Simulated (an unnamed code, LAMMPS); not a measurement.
# Ionic liquid ethylammonium Br- at 410 K (144 atoms): cheaper and dearer calculations compared, part 4 of 4

One fixed geometry of ionic liquid ethylammonium Br- at 410 K (144 atoms) is solved on a ladder of settings. A setting counts as converged where the r.m.s. difference of forces stays under 1 % of the r.m.s. force.

unnamed code; Kohn-Sham DFT, PBE+D3(BJ), PAW (set soft_2), plane waves.

The cell: 24 C, 12 N, 96 H and 12 Br. The network of contacts between molecules at the start is that of the classical potential that made the cell. The density was typed from a rule of thumb and may lie off the real one at this temperature. Only the Γ point is sampled in the main run, in a cell whose shortest periodic width is 12 Å.

So far. Step 11 (Functional HSE06+D3(BJ)): Forces differ from the reference by 164 meV/Å r.m.s., 15 % of their size; the pressure by -1.5 GPa and the gap by +1.2 eV. It took 4 min and 14 cycles; the reference's time can't be set against it, since the two runs asked for unlike analyses. Step 12 (Other settings): Forces differ from the reference by 242 meV/Å r.m.s., 22 % of their size; the pressure by -1.8 GPa and the gap by -0.23 eV.

## Step 14: The reference in detail (continued)

Electrostatic potential energy in the bc plane at fractional x = 0.146, with atoms of H and C and N and Br within 0.2 Å of it. With pseudopotentials it is smooth inside the atoms' cores, unlike the true potential.

Ten even steps from '0' (-42 eV) to '9' (6 eV), each cell a mean:
```
999852379999999999999999986465799
999987799999999999999999888889999
999999999999998899999987678899999
999999999999998899999850037899999
999999999999999999999840027899999
999999999999999999998764446899999
999999998889999999999888888999999
899999986568999999999999999999877
799999861016666689999999999998413
799999861024002789999999999998423
999998327776102799999888999999878
999999779998757999999722789999999
999999999999878999999843578899999
999999999999999999999874578899999
899999999999999999999843788999998
389998778999999999999854889999983
489998327999999988999988999999985
578998667999998411389999999999987
558998878999996000059999999999998
317999878999997100079999999999998
889999999999999755799999999999999
999999999999999999999999668999999
999988899999999999999998325678999
999852479999999999999999863133799
```
Columns run along b (11.7 Å; values clipped at the 3rd and 97th percentile), rows up along c (11.7 Å). Atoms in or near the plane, at fractional coordinates: H at (0.99, 0.33), H at (0.03, 0.18), H at (0.21, 0.30), C at (0.40, 0.58), C at (0.28, 0.62), H at (0.20, 0.55), H at (0.69, 0.50), H at (0.69, 0.37), N at (0.72, 0.82), H at (0.75, 0.06), H at (0.89, 0.00), Br at (0.51, 0.21).

Mean Löwdin charges: Br -0.71, C -0.31, H +0.25, N -0.33 e (they miss 1.2 % of the electrons, so they add up to more than the cell's charge). The largest share in the top eV of filled states is Br p (96 % of the projected weight), and in the lowest eV of empty states H s (58 % of the projected weight).

## Step 15: Local order

These statistics describe the geometry on which the runs were made.

Density 1.59 g/cm³, 10.99 Å³ an atom.

Pair distribution functions g(r), in bins of 0.2 Å:

```csv
r (Å),total,H-H,H-C,H-Br,H-N,C-C,C-Br
0.90,0.57,0.00,0.00,0.00,5.20,0.00,0.00
1.10,4.55,0.00,13.70,0.00,13.60,0.00,0.00
1.30,0.00,0.00,0.00,0.00,0.00,0.00,0.00
1.50,1.00,0.73,0.00,0.00,0.00,11.80,0.00
1.70,1.08,2.44,0.00,0.00,0.00,0.00,0.00
1.90,0.58,0.84,0.64,0.00,0.57,0.00,0.00
2.10,1.49,0.49,4.45,0.00,2.54,0.00,0.00
2.30,0.93,1.55,0.81,0.11,0.10,0.00,0.00
2.50,0.99,1.19,0.60,1.57,0.69,0.00,0.00
2.70,0.74,1.02,0.45,0.99,0.68,0.00,0.00
2.90,0.81,1.06,0.62,1.10,0.67,0.00,0.00
3.10,0.71,0.86,0.59,1.54,0.11,0.23,0.00
3.30,0.91,0.77,0.93,1.69,1.09,0.19,0.00
3.50,0.93,0.76,0.66,1.68,0.71,0.35,1.23
3.70,0.92,0.90,0.80,1.21,0.72,1.08,1.76
3.90,0.96,0.81,0.90,1.61,0.54,1.17,3.74
4.10,0.91,0.87,0.65,1.20,0.81,0.77,3.13
4.30,0.91,0.90,0.93,1.06,0.68,1.07,1.66
4.50,1.02,1.09,0.82,0.86,1.05,1.29,1.84
4.70,1.00,0.85,1.11,1.06,1.21,0.98,1.38
4.90,1.05,1.08,1.06,0.75,1.11,1.36,1.19
5.10,1.04,0.97,1.03,1.03,1.10,1.42,1.26
5.30,1.04,0.97,0.96,1.15,1.27,1.17,0.70
5.50,1.04,1.09,1.15,0.92,0.93,0.57,0.65
5.70,1.07,1.16,1.02,0.86,1.29,1.07,0.40
```

Bonds by pair of elements; cutoffs follow the first minimum of g(r), held within bounds set by covalent radii, and pairs that aren't listed don't count as bonded:

```csv
pair A-B,cutoff (Å),bonds,mean length (Å),spread (Å),shortest (Å),B about A,A about B
H-C,1.34,60,1.10,0.041,1.01,0.625,2.5
H-N,1.27,36,1.03,0.029,0.967,0.375,3
C-C,1.85,12,1.50,0.027,1.44,1,1
C-N,1.79,12,1.45,0.038,1.40,0.5,1
```

How many atoms have how many bonded neighbours:

```csv
element,mean,0,1,4
Br,0,12,0,0
C,4,0,0,24
H,1,0,96,0
N,4,0,0,12
```

First main peaks of g(r), for some of the pairs, lie near 1.7 Å (H-H), 1.1 Å (H-C), 1.0 Å (H-N), 1.5 Å (C-C) and 4.0 Å (C-Br). Counting bonds as in the table, all C atoms have 4, all H atoms have 1 and all N atoms have 4 bonded neighbours.

The surroundings of N113, which bears the longest force, nearest first, numbered as they follow in the input and with coordinates relative to it.

```csv
atom,x,y,z,distance (Å),bonds,Löwdin charge (e),Fx,Fy,Fz (eV/Å)
N113,0.00,0.00,0.00,0.00,4,-0.33,4.84,2.00,2.20
H120,-0.24,0.02,-0.96,0.99,1,0.34,-0.57,-0.05,-2.10
H121,0.00,0.93,0.43,1.03,1,0.33,-0.07,1.10,-0.24
H119,1.06,-0.19,0.15,1.09,1,0.32,-1.27,-0.31,-0.75
C112,-0.80,-0.78,0.85,1.41,4,-0.17,1.38,-4.49,-0.87
H118,-1.61,-0.18,1.01,1.91,1,0.21,-2.77,1.36,1.47
H117,-0.27,-1.25,1.68,2.11,1,0.23,0.03,1.30,0.69
C111,-1.11,-2.02,0.08,2.31,4,-0.48,-1.25,0.03,-1.60
H116,-1.69,-1.85,-0.85,2.65,1,0.17,0.62,-0.04,0.29
H115,-0.26,-2.67,-0.09,2.68,1,0.19,0.95,0.22,-0.41
```

The column of bonds counts only the pairs H-C within 1.34 Å, H-N within 1.27 Å, C-C within 1.85 Å, C-N within 1.79 Å; other neighbours, such as metal atoms beside each other in a compound, aren't counted, and periodic images can show an atom twice.

## Step 16: What came out

| Item | Value |
| --- | --- |
| free energy per atom | -316.6454 eV/atom |
| pressure | 2.092 GPa |
| r.m.s. force component | 1.084 eV/Å |
| gap (highest filled to lowest empty level) | 3.614 eV |
| wall time of the 10 DFT runs | 17 min |

What this shows: Tightening the reference moves its forces by 0.51 % with a cutoff of 600 eV and 0.29 % with the k-mesh 2×2×2, within the tolerance. Of the other numerical variants, support functions high (0.60 %) and support functions low (0.64 %) stay within 1 % of the reference. Among the changes of functional, dispersion, potentials or spin set against this reference that can be judged, functional HSE06+D3(BJ) moves the forces most, by 164 meV/Å r.m.s. (15 %). Left aside here: accuracy = "high", hamiltonian.xc = "lda" and scf.initial_density.chi_scale = 0.1 (242 meV/Å). At 144 atoms the fastest of the runs at a preset level, support functions low, takes roughly 4.0 times the time of plane waves (whose run also made extra analyses, so the like-for-like ratio is larger), in 11 SCF cycles against 9. Differences between support functions and plane waves include what basis error the plane-wave run still has. The gap changes by +1.17 eV with HSE06 (besides, the parameters of the dispersion term change with the functional).

Between filled and empty levels lie 3.61 eV (at Γ alone); a semilocal functional tends to put such gaps too low. In a disordered cell it changes from sample to sample and from frame to frame. Counting bonds as in the table, all C atoms have 4, all H atoms have 1 and all N atoms have 4 bonded neighbours.

Caveats: The force components of 1.1 eV/Å r.m.s. come partly from thermal motion and partly from the difference between the classical potential and DFT, above all in bond lengths inside molecules. The pressure of 2.1 GPa is that of one thermal frame, in which the classical model's bond lengths enter as well as the volume, without the kinetic term and with the strain of bonds inside molecules.

Measured cost of this study's runs, whether or not they are used above (H8C2BrN, 144 atoms), on shared hosts:

| program | run | level | k-mesh | cutoff | hardware | wall time |
| --- | --- | --- | --- | --- | --- | --- |
| unnamed code | SCF and DOS | PBE+D3(BJ) | 1×1×1 | 420 eV | 4 threads of Arm Neoverse V1 | 19 s |
| unnamed code | SCF and DOS | PBE+D3(BJ), low-accuracy support functions | 1×1×1 | 420 eV | 4 threads of Arm Neoverse V1 | 78 s |
| unnamed code | SCF and DOS | PBE+D3(BJ) | 1×1×1 | 1320 eV | 4 threads of Arm Neoverse V1 | 2.8 min |
| unnamed code | SCF and DOS | PBE+D3(BJ) | 1×1×1 | 600 eV | 4 threads of Arm Neoverse V1 | 29 s |
| unnamed code | SCF and DOS | PBE+D3(BJ) | 2×2×2 | 420 eV | 4 threads of Arm Neoverse V1 | 2.7 min |
| unnamed code | SCF and DOS | PBE+D4 | 1×1×1 | 420 eV | 4 threads of Arm Neoverse V1 | 21 s |
| unnamed code | SCF and DOS | PBE+D3(BJ), high-accuracy support functions | 1×1×1 | 420 eV | 4 threads of Arm Neoverse V1 | 3.8 min |
| unnamed code | SCF and DOS | r2SCAN+D3(BJ) | 1×1×1 | 500 eV | 4 threads of Arm Neoverse V1 | 56 s |
| unnamed code | SCF and DOS | HSE06+D3(BJ) | 1×1×1 | 420 eV | 4 threads of Arm Neoverse V1 | 4 min |
| unnamed code | SCF and DOS | LDA+D3(BJ) | 1×1×1 | 420 eV | 4 threads of Arm Neoverse V1 | 22 s |

[Logs are printed without paths, hosts, clocks, repeated set-up lines and the standing remarks that a program may print on its own settings, such as how far it seeks lower states.]

[Hosts, paths, dates, database ids (printed as entryN), source tags and the programs' standing remarks are cut or masked in the printed files.]
